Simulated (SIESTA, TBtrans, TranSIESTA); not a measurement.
# Green-function transport: 7 atomic layers of ZnS(001), S-terminated, between Pt(100) leads (relaxed at zero bias, lead layers held), part 2 of 2

Aim: how much does the transmission of 7 atomic layers of ZnS(001), S-terminated, between Pt(100) leads (relaxed at zero bias, lead layers held) hang on the level of theory, and what does each level cost? The current runs along the third cell vector; the first and last atoms are layers of the leads.

SIESTA 5.4.2, TranSIESTA 5.4.2 and TBtrans 5.4.2; PBE, numerical atomic orbitals (DZP), PseudoDojo norm-conserving files converted to PSML; other levels are named step by step (the session's first sound run).

So far, conductance (G₀): step 5 (transmission at zero bias) 0.0383. Also open channels of the lead: step 5 4.12.

**6. The junction at zero bias, case periodic cell**

This step: PBE, numerical atomic orbitals (DZP), PseudoDojo norm-conserving files converted to PSML; periodic run of the junction (SIESTA 5.4.2).

Changed here: periodic cell. A periodic run needs no contour and no self-energies in its cycle; at zero bias it agrees with the open one where the leads screen well.

Contents of DEV.fdf:

```
SystemLabel DEV
NumberOfAtoms 33
NumberOfSpecies 3
%block ChemicalSpeciesLabel
  1 78 Pt
  2 16 S
  3 30 Zn
%endblock ChemicalSpeciesLabel
LatticeConstant 1.0 Ang
%block LatticeVectors
  3.970000 0.000000 0.000000
  0.000000 3.970000 0.000000
  0.000000 0.000000 34.779599
%endblock LatticeVectors
AtomicCoordinatesFormat Ang
%block AtomicCoordinatesAndAtomicSpecies
  0.000000 0.000000 0.992500 1
  1.985000 1.985000 0.992500 1
  1.985000 0.000000 2.977500 1
  0.000000 1.985000 2.977500 1
  0.000000 0.000000 4.962500 1
  1.985000 1.985000 4.962500 1
  1.985000 0.000000 6.947500 1
  0.000000 1.985000 6.947500 1
  0.000000 0.000000 8.958970 1
  1.985000 1.985000 8.876863 1
  1.985000 -0.000000 10.823187 1
  0.000000 1.985000 11.080063 1
  0.000000 0.000000 12.488343 2
  1.985000 0.000000 13.787799 3
  1.985000 1.985000 15.089979 2
  0.000000 1.985000 16.397252 3
  0.000000 0.000000 17.704935 2
  1.985000 -0.000000 19.012084 3
  1.985000 1.985000 20.312174 2
  1.985000 -0.000000 21.983158 1
  -0.000000 1.985000 21.719529 1
  -0.000000 -0.000000 23.934077 1
  1.985000 1.985000 23.849297 1
  1.985000 -0.000000 25.850881 1
  0.000000 1.985000 25.874756 1
  0.000000 0.000000 27.832099 1
  1.985000 1.985000 27.832099 1
  1.985000 0.000000 29.817099 1
  0.000000 1.985000 29.817099 1
  0.000000 0.000000 31.802099 1
  1.985000 1.985000 31.802099 1
  1.985000 0.000000 33.787099 1
  0.000000 1.985000 33.787099 1
%endblock AtomicCoordinatesAndAtomicSpecies
XC.Functional GGA
XC.Authors PBE
PAO.BasisSize DZP
PAO.EnergyShift 0.01 Ry
PAO.SplitNorm 0.15
Mesh.Cutoff 300 Ry
ElectronicTemperature 300 K
Spin non-polarized
MaxSCFIterations 200
SCF.MustConverge true
SCF.DM.Tolerance 0.0001
SCF.H.Tolerance 0.001 eV
SCF.Mixer.Method Pulay
SCF.Mixer.Weight 0.05
SCF.Mixer.History 10
WriteMullikenPop 1
%block kgrid.MonkhorstPack
  8 0 0 0.0
  0 8 0 0.0
  0 0 2 0.0
%endblock kgrid.MonkhorstPack
%block TS.Elecs
  Left
  Right
%endblock TS.Elecs
%block TS.Elec.Left
  HS ELEC.TSHS
  DM-init bulk
  chemical-potential Left
  semi-inf-direction -A3
  electrode-position 1
  bulk true
  Eta 0.0001 eV
  Out-of-core true
  tbt.Out-of-core false
%endblock TS.Elec.Left
%block TS.Elec.Right
  HS ELEC.TSHS
  DM-init bulk
  chemical-potential Right
  semi-inf-direction +A3
  electrode-position end -1
  bulk true
  Eta 0.0001 eV
  Out-of-core true
  tbt.Out-of-core false
%endblock TS.Elec.Right
%block TS.ChemPots
  Left
  Right
%endblock TS.ChemPots
%block TS.ChemPot.Left
  mu V/2
  contour.eq
    begin
      C-Left
      T-Left
    end
%endblock TS.ChemPot.Left
%block TS.Contour.C-Left
  part circle
  from -150.0 eV + V/2 to -10 kT + V/2
  points 40
  method g-legendre
%endblock TS.Contour.C-Left
%block TS.Contour.T-Left
  part tail
  from prev to inf
  points 10
  method g-fermi
%endblock TS.Contour.T-Left
%block TS.ChemPot.Right
  mu -V/2
  contour.eq
    begin
      C-Right
      T-Right
    end
%endblock TS.ChemPot.Right
%block TS.Contour.C-Right
  part circle
  from -150.0 eV - V/2 to -10 kT - V/2
  points 40
  method g-legendre
%endblock TS.Contour.C-Right
%block TS.Contour.T-Right
  part tail
  from prev to inf
  points 10
  method g-fermi
%endblock TS.Contour.T-Right
TS.Elecs.Neglect.Principal true
TS.Contours.Eq.Pole 2.5 eV
%block TS.Contours.nEq
  neq
%endblock TS.Contours.nEq
%block TS.Contour.nEq.neq
  part line
  from -|V|/2 - 5 kT to |V|/2 + 5 kT
  delta 0.02 eV
  method mid-rule
%endblock TS.Contour.nEq.neq
Diag.ParallelOverK true
SaveElectrostaticPotential true
DM.UseSaveDM true
SolutionMethod diagon
TS.HS.Save true
```

On the command line:

```console
OMP_NUM_THREADS=1 mpirun -n 4 siesta DEV.fdf > periodic.scf0.out
```

Elapsed: 13 min, on 4 MPI ranks of Arm Neoverse V1, shared host; peak memory 1.4 GiB.

Counted from each run's Fermi level, the end layer's on-site energies lie 0.0079 eV from those of the bulk electrode, a small step on average.

**7. Transmission at zero bias, case periodic cell**

This step: PBE, numerical atomic orbitals (DZP), PseudoDojo norm-conserving files converted to PSML; Hamiltonian of the periodic cell between leads' self-energies (TBtrans 5.4.2).

Contents of TBT.fdf:

```
TS.Voltage 0 eV
TBT.HS DEV.TSHS
%block TBT.k
  14 0 0 0.0
  0 14 0 0.0
  0 0 1 0.0
%endblock TBT.k
%block TBT.Contour.line
  from -0.62 eV to 0.62 eV
  delta 0.04 eV
  method mid-rule
%endblock TBT.Contour.line
TBT.T.Bulk true
TBT.DOS.Gf true
TBT.T.Eig 0
TBT.Elecs.Eta 0.0001 eV
%include DEV.fdf
```

On the command line:

```console
OMP_NUM_THREADS=1 mpirun -n 4 tbtrans TBT.fdf > periodic.tbt0.out
```

Run time: 5.9 min. Hardware: 4 MPI ranks; peak memory 0.21 GiB.

One spin. Table of transmission by energy, zero at the Fermi level:

energy (eV), transmission and a bar from the least value:
```
   -0.600     0.0146 
   -0.560     0.0149 
   -0.520     0.0154 #
   -0.480     0.0160 #
   -0.440     0.0165 #
   -0.400     0.0161 #
   -0.360     0.0170 ##
   -0.320     0.0240 ######
   -0.280     0.0321 ###########
   -0.240     0.0327 ###########
   -0.200     0.0432 ##################
   -0.160     0.0396 ################
   -0.120     0.0580 ###########################
   -0.080     0.0525 ########################
   -0.040     0.0365 ##############
    0.000     0.0348 #############
    0.040     0.0349 #############
    0.080     0.0482 #####################
    0.120     0.0602 #############################
    0.160     0.0516 #######################
    0.200     0.0367 ##############
    0.240     0.0407 ################
    0.280     0.0570 ###########################
    0.320     0.0621 ##############################
    0.360     0.0458 ####################
    0.400     0.0388 ###############
    0.440     0.0249 ######
    0.480     0.0551 ##########################
    0.520     0.0298 ##########
    0.560     0.0275 ########
    0.600     0.0267 ########
```

The conductance is 0.0383 G0, within 0.5 % of that of the case PBE, DZP. That is a thermal mean; T at the Fermi level itself gives 0.0348 G0, and T(E) is not smooth near it. Per area that is a resistance of 0.0531 Ω µm².

**8. The junction at zero bias, case basis SZP, periodic cell**

This step: PBE, numerical atomic orbitals (SZP), PseudoDojo norm-conserving files converted to PSML; periodic run of the junction (SIESTA 5.4.2).

Changed here: basis SZP, periodic cell. A smaller basis is cheaper as a rule and a larger one more complete; the conductance shows what that is worth. The electrode was run again at this level first.

Changes to DEV.fdf since step 6:

```diff
@@ -52,3 +52,3 @@
 XC.Authors PBE
-PAO.BasisSize DZP
+PAO.BasisSize SZP
 PAO.EnergyShift 0.01 Ry
```

On the command line:

```console
OMP_NUM_THREADS=1 mpirun -n 4 siesta DEV.fdf > szp.scf0.out
```

Wall time 4.8 min (4 MPI ranks); peak memory 1.1 GiB.

Counted from each run's Fermi level, the end layer's on-site energies lie 0.010 eV from those of the bulk electrode, a small step on average. The largest force on an atom between the electrode layers is 0.47 eV/Å.

**9. Transmission at zero bias, case basis SZP, periodic cell**

This step: PBE, numerical atomic orbitals (SZP), PseudoDojo norm-conserving files converted to PSML; Hamiltonian of the periodic cell between leads' self-energies (TBtrans 5.4.2).

TBT.fdf is that of step 7.

On the command line:

```console
OMP_NUM_THREADS=1 mpirun -n 4 tbtrans TBT.fdf > szp.tbt0.out
```

The job ended after 2 min (4 MPI ranks; peak memory 0.19 GiB).

One spin. The transmission by energy, zero at the Fermi level:

energy (eV), transmission and a bar from the least value:
```
   -0.600     0.0056 
   -0.560     0.0056 
   -0.520     0.0062 #
   -0.480     0.0069 #
   -0.440     0.0064 #
   -0.400     0.0061 
   -0.360     0.0069 #
   -0.320     0.0123 #######
   -0.280     0.0174 ############
   -0.240     0.0153 ##########
   -0.200     0.0198 ###############
   -0.160     0.0187 ##############
   -0.120     0.0342 ##############################
   -0.080     0.0310 ###########################
   -0.040     0.0154 ##########
    0.000     0.0153 ##########
    0.040     0.0144 #########
    0.080     0.0174 ############
    0.120     0.0210 ################
    0.160     0.0170 ############
    0.200     0.0127 #######
    0.240     0.0203 ###############
    0.280     0.0139 #########
    0.320     0.0153 ##########
    0.360     0.0158 ###########
    0.400     0.0117 ######
    0.440     0.0270 ######################
    0.480     0.0122 #######
    0.520     0.0087 ###
    0.560     0.0076 ##
    0.600     0.0065 #
```

The conductance is 0.0167 G0, 0.44 times that of the case PBE, DZP. Per area that is a resistance of 0.121 Ω µm².

**10. The junction at zero bias, case functional LDA, periodic cell**

This step: LDA, numerical atomic orbitals (DZP), PseudoDojo norm-conserving files converted to PSML; periodic run of the junction (SIESTA 5.4.2).

Changed here: functional LDA, periodic cell. The functional moves the levels of the channel against the Fermi level. The electrode was run again at this level first.

Changes to DEV.fdf since step 8:

```diff
@@ -50,5 +50,5 @@
 %endblock AtomicCoordinatesAndAtomicSpecies
-XC.Functional GGA
-XC.Authors PBE
-PAO.BasisSize SZP
+XC.Functional LDA
+XC.Authors PW92
+PAO.BasisSize DZP
 PAO.EnergyShift 0.01 Ry
```

On the command line:

```console
OMP_NUM_THREADS=1 mpirun -n 4 siesta DEV.fdf > lda.scf0.out
```

The job ended after 12 min (4 MPI ranks; peak memory 1.3 GiB).

Counted from each run's Fermi level, the end layer's on-site energies lie 0.0078 eV from those of the bulk electrode, a small step on average. The largest force on an atom between the electrode layers is 0.34 eV/Å.

**11. Transmission at zero bias, case functional LDA, periodic cell**

This step: LDA, numerical atomic orbitals (DZP), PseudoDojo norm-conserving files converted to PSML; Hamiltonian of the periodic cell between leads' self-energies (TBtrans 5.4.2).

TBT.fdf is that of step 9.

On the command line:

```console
OMP_NUM_THREADS=1 mpirun -n 4 tbtrans TBT.fdf > lda.tbt0.out
```

It took 5.2 min on 4 MPI ranks; peak memory 0.21 GiB.

One spin. Transmission against energy, zero at the Fermi level:

```
energy (eV)  transmission
     -0.600        0.0188
     -0.560        0.0189
     -0.520        0.0196
     -0.480        0.0202
     -0.440        0.0213
     -0.400        0.0208
     -0.360        0.0218
     -0.320        0.0289
     -0.280        0.0402
     -0.240        0.0406
     -0.200        0.0514
     -0.160        0.0509
     -0.120        0.0643
     -0.080        0.0628
     -0.040        0.0498
      0.000        0.0463
      0.040        0.0456
      0.080        0.0620
      0.120        0.0646
      0.160        0.0653
      0.200        0.0480
      0.240        0.0508
      0.280        0.0717
      0.320        0.0777
      0.360        0.0482
      0.400        0.0511
      0.440        0.0292
      0.480        0.0634
      0.520        0.0362
      0.560        0.0357
      0.600        0.0359
```

The conductance is 0.0499 G0, 30 % over that of the case PBE, DZP. Per area that is a resistance of 0.0407 Ω µm².

**12. The junction at zero bias**

This step: PBE, numerical atomic orbitals (DZP), PseudoDojo norm-conserving files converted to PSML; periodic run of the junction (SIESTA 5.4.2).

 The transverse mesh named in this case acts in the transmission step alone.

Changes to DEV.fdf since step 10:

```diff
@@ -50,4 +50,4 @@
 %endblock AtomicCoordinatesAndAtomicSpecies
-XC.Functional LDA
-XC.Authors PW92
+XC.Functional GGA
+XC.Authors PBE
 PAO.BasisSize DZP
```

On the command line:

```console
OMP_NUM_THREADS=1 mpirun -n 4 siesta DEV.fdf > dense.scf0.out
```

Run time: 12 min. Hardware: 4 MPI ranks; peak memory 1.3 GiB.

Counted from each run's Fermi level, the end layer's on-site energies lie 0.0079 eV from those of the bulk electrode, a small step on average.

**13. Transmission at zero bias**

This step: PBE, numerical atomic orbitals (DZP), PseudoDojo norm-conserving files converted to PSML; Hamiltonian of the periodic cell between leads' self-energies (TBtrans 5.4.2).

Changes to TBT.fdf since step 11:

```diff
@@ -3,4 +3,4 @@
 %block TBT.k
-  14 0 0 0.0
-  0 14 0 0.0
+  28 0 0 0.0
+  0 28 0 0.0
   0 0 1 0.0
```

On the command line:

```console
OMP_NUM_THREADS=1 mpirun -n 4 tbtrans TBT.fdf > dense.tbt0.out
```

Run time: 20 min. Hardware: 4 MPI ranks; peak memory 0.22 GiB.

One spin. Table of transmission by energy, zero at the Fermi level:

energy (eV), transmission and a bar from the least value:
```
   -0.600     0.0142 
   -0.560     0.0148 
   -0.480     0.0154 #
   -0.440     0.0170 ##
   -0.360     0.0185 ###
   -0.320     0.0222 #######
   -0.240     0.0329 ###############
   -0.200     0.0428 #######################
   -0.160     0.0449 #########################
   -0.080     0.0468 ###########################
   -0.040     0.0508 ##############################
    0.000     0.0459 ##########################
    0.040     0.0412 ######################
    0.080     0.0427 #######################
    0.120     0.0471 ###########################
    0.160     0.0464 ##########################
    0.200     0.0436 ########################
    0.240     0.0416 ######################
    0.320     0.0475 ###########################
    0.360     0.0468 ###########################
    0.440     0.0377 ###################
    0.480     0.0402 #####################
    0.560     0.0270 ##########
    0.600     0.0267 ##########
```

The conductance is 0.0458 G0, 20 % over that of the case PBE, DZP. Per area that is a resistance of 0.0444 Ω µm².

**14. The ladder of levels**

This step: transmission of one junction over levels of basis, functional and code, with cost (SIESTA post-processed).

The levels are set side by side. They share one geometry, unless a row names other leads, so they differ by the settings that each row names.

Times from shared hosts. All levels:

```
                                 level  program  T at E_F, sum over listed spins  conductance (G0)  r.m.s. of T(E) from the first row  core-minutes, all zero-bias steps
                              PBE, DZP  TBtrans                          0.03471           0.03831                                  0                              106.4
                         periodic cell  TBtrans                          0.03481           0.03833                           0.003043                              78.72
              basis SZP, periodic cell  TBtrans                          0.01533           0.01674                            0.02446                              27.93
         functional LDA, periodic cell  TBtrans                          0.04626           0.04993                           0.009027                              71.77
periodic cell, transverse k mesh 28×28  TBtrans                          0.04591            0.0458                            0.00764                              132.8
```

1e-10 stands for smaller values and for energies where a level's lead has no channel. Table of transmission by energy, zero at the Fermi level:

```
energy (eV)  PBE, DZP  periodic cell  basis SZP, periodic cell  functional LDA, periodic cell  periodic cell, transverse k mesh …
     -0.600    0.0149         0.0146                   0.00560                         0.0188                              0.0142
     -0.560    0.0152         0.0149                   0.00564                         0.0189                              0.0148
     -0.520    0.0158         0.0154                   0.00622                         0.0196                              0.0149
     -0.440    0.0167         0.0165                   0.00638                         0.0213                              0.0170
     -0.400    0.0164         0.0161                   0.00605                         0.0208                              0.0171
     -0.360    0.0177         0.0170                   0.00685                         0.0218                              0.0185
     -0.320    0.0255         0.0240                    0.0123                         0.0289                              0.0222
     -0.280    0.0340         0.0321                    0.0174                         0.0402                              0.0287
     -0.200    0.0424         0.0432                    0.0198                         0.0514                              0.0428
     -0.160    0.0405         0.0396                    0.0187                         0.0509                              0.0449
     -0.120    0.0571         0.0580                    0.0342                         0.0643                              0.0488
     -0.080    0.0524         0.0525                    0.0310                         0.0628                              0.0468
     -0.040    0.0358         0.0365                    0.0154                         0.0498                              0.0508
      0.000    0.0347         0.0348                    0.0153                         0.0463                              0.0459
      0.040    0.0349         0.0349                    0.0144                         0.0456                              0.0412
      0.080    0.0517         0.0482                    0.0174                         0.0620                              0.0427
      0.120    0.0578         0.0602                    0.0210                         0.0646                              0.0471
      0.160    0.0531         0.0516                    0.0170                         0.0653                              0.0464
      0.200    0.0365         0.0367                    0.0127                         0.0480                              0.0436
      0.280    0.0534         0.0570                    0.0139                         0.0717                              0.0435
      0.320    0.0640         0.0621                    0.0153                         0.0777                              0.0475
      0.360    0.0443         0.0458                    0.0158                         0.0482                              0.0468
      0.400    0.0534         0.0388                    0.0117                         0.0511                              0.0357
      0.440    0.0253         0.0249                    0.0270                         0.0292                              0.0377
      0.480    0.0506         0.0551                    0.0122                         0.0634                              0.0402
      0.520    0.0286         0.0298                   0.00869                         0.0362                              0.0305
      0.560    0.0271         0.0275                   0.00758                         0.0357                              0.0270
      0.600    0.0263         0.0267                   0.00655                         0.0359                              0.0267
```

**15. Results**

```yaml
conductance_pbe_dzp: 0.0383 G₀
conductance_periodic_cell: 0.0383 G₀
conductance_basis_szp_periodic_cell: 0.0167 G₀
conductance_functional_lda_periodic_cell: 0.0499 G₀
conductance_periodic_cell_transverse_k_mesh_28x28: 0.0458 G₀
largest_force_component_left_on_a_free_atom_in_the_relaxation_shown_at_its_settings: 0.0632 eV/Å
```

In words: The conductance is 0.0383 G0 by PBE, DZP and spans 0.0167 (basis SZP, periodic cell) to 0.0499 G0 (functional LDA, periodic cell) over the 5 levels of the ladder counted here; side tests aren't counted. So the choice decides the result. In the case PBE, DZP the junction passes 0.93 % of what the lead's channels allow. Among rungs that give a conductance the cost spans 28 to 133 core-minutes on shared hosts, where costs within about 30 % count as alike and the number of cycles enters too; among the ladder's rungs the cheapest within 10 % of the conductance by PBE, DZP is periodic cell, a match at the Fermi level that need not hold over the whole curve. In the case basis SZP, periodic cell T(E) doesn't run one way near the Fermi level; it lies from 0.014 to 0.031 within 0.08 eV. T(E) is not on one transverse mesh throughout (14×14 and 28×28), so differences between cases hold the meshes' errors too. TranSIESTA warns that the electrodes have fewer than the 20 k-points along the current that it recommends. The first level has open boundaries; rungs on a periodic cell are best compared with each other, since against an open run the change of boundary enters too. The barrier is strained to the lead's lattice, with one termination and registry; semilocal functionals give it too small a gap. Spin-orbit coupling is left out. Of the session's 17 records, 4 are not shown: repeated electrode runs and relaxations, cycles of the same form as earlier ones, some side tests of settings, or summaries that rest on unsound runs.

[Logs are printed without paths, hosts, clocks, repeated set-up lines and the standing remarks that a program may print on its own settings, such as how far it seeks lower states.]

[Hosts, paths, dates, database ids (printed as entryN), source tags and the programs' standing remarks are cut or masked in the printed files.]
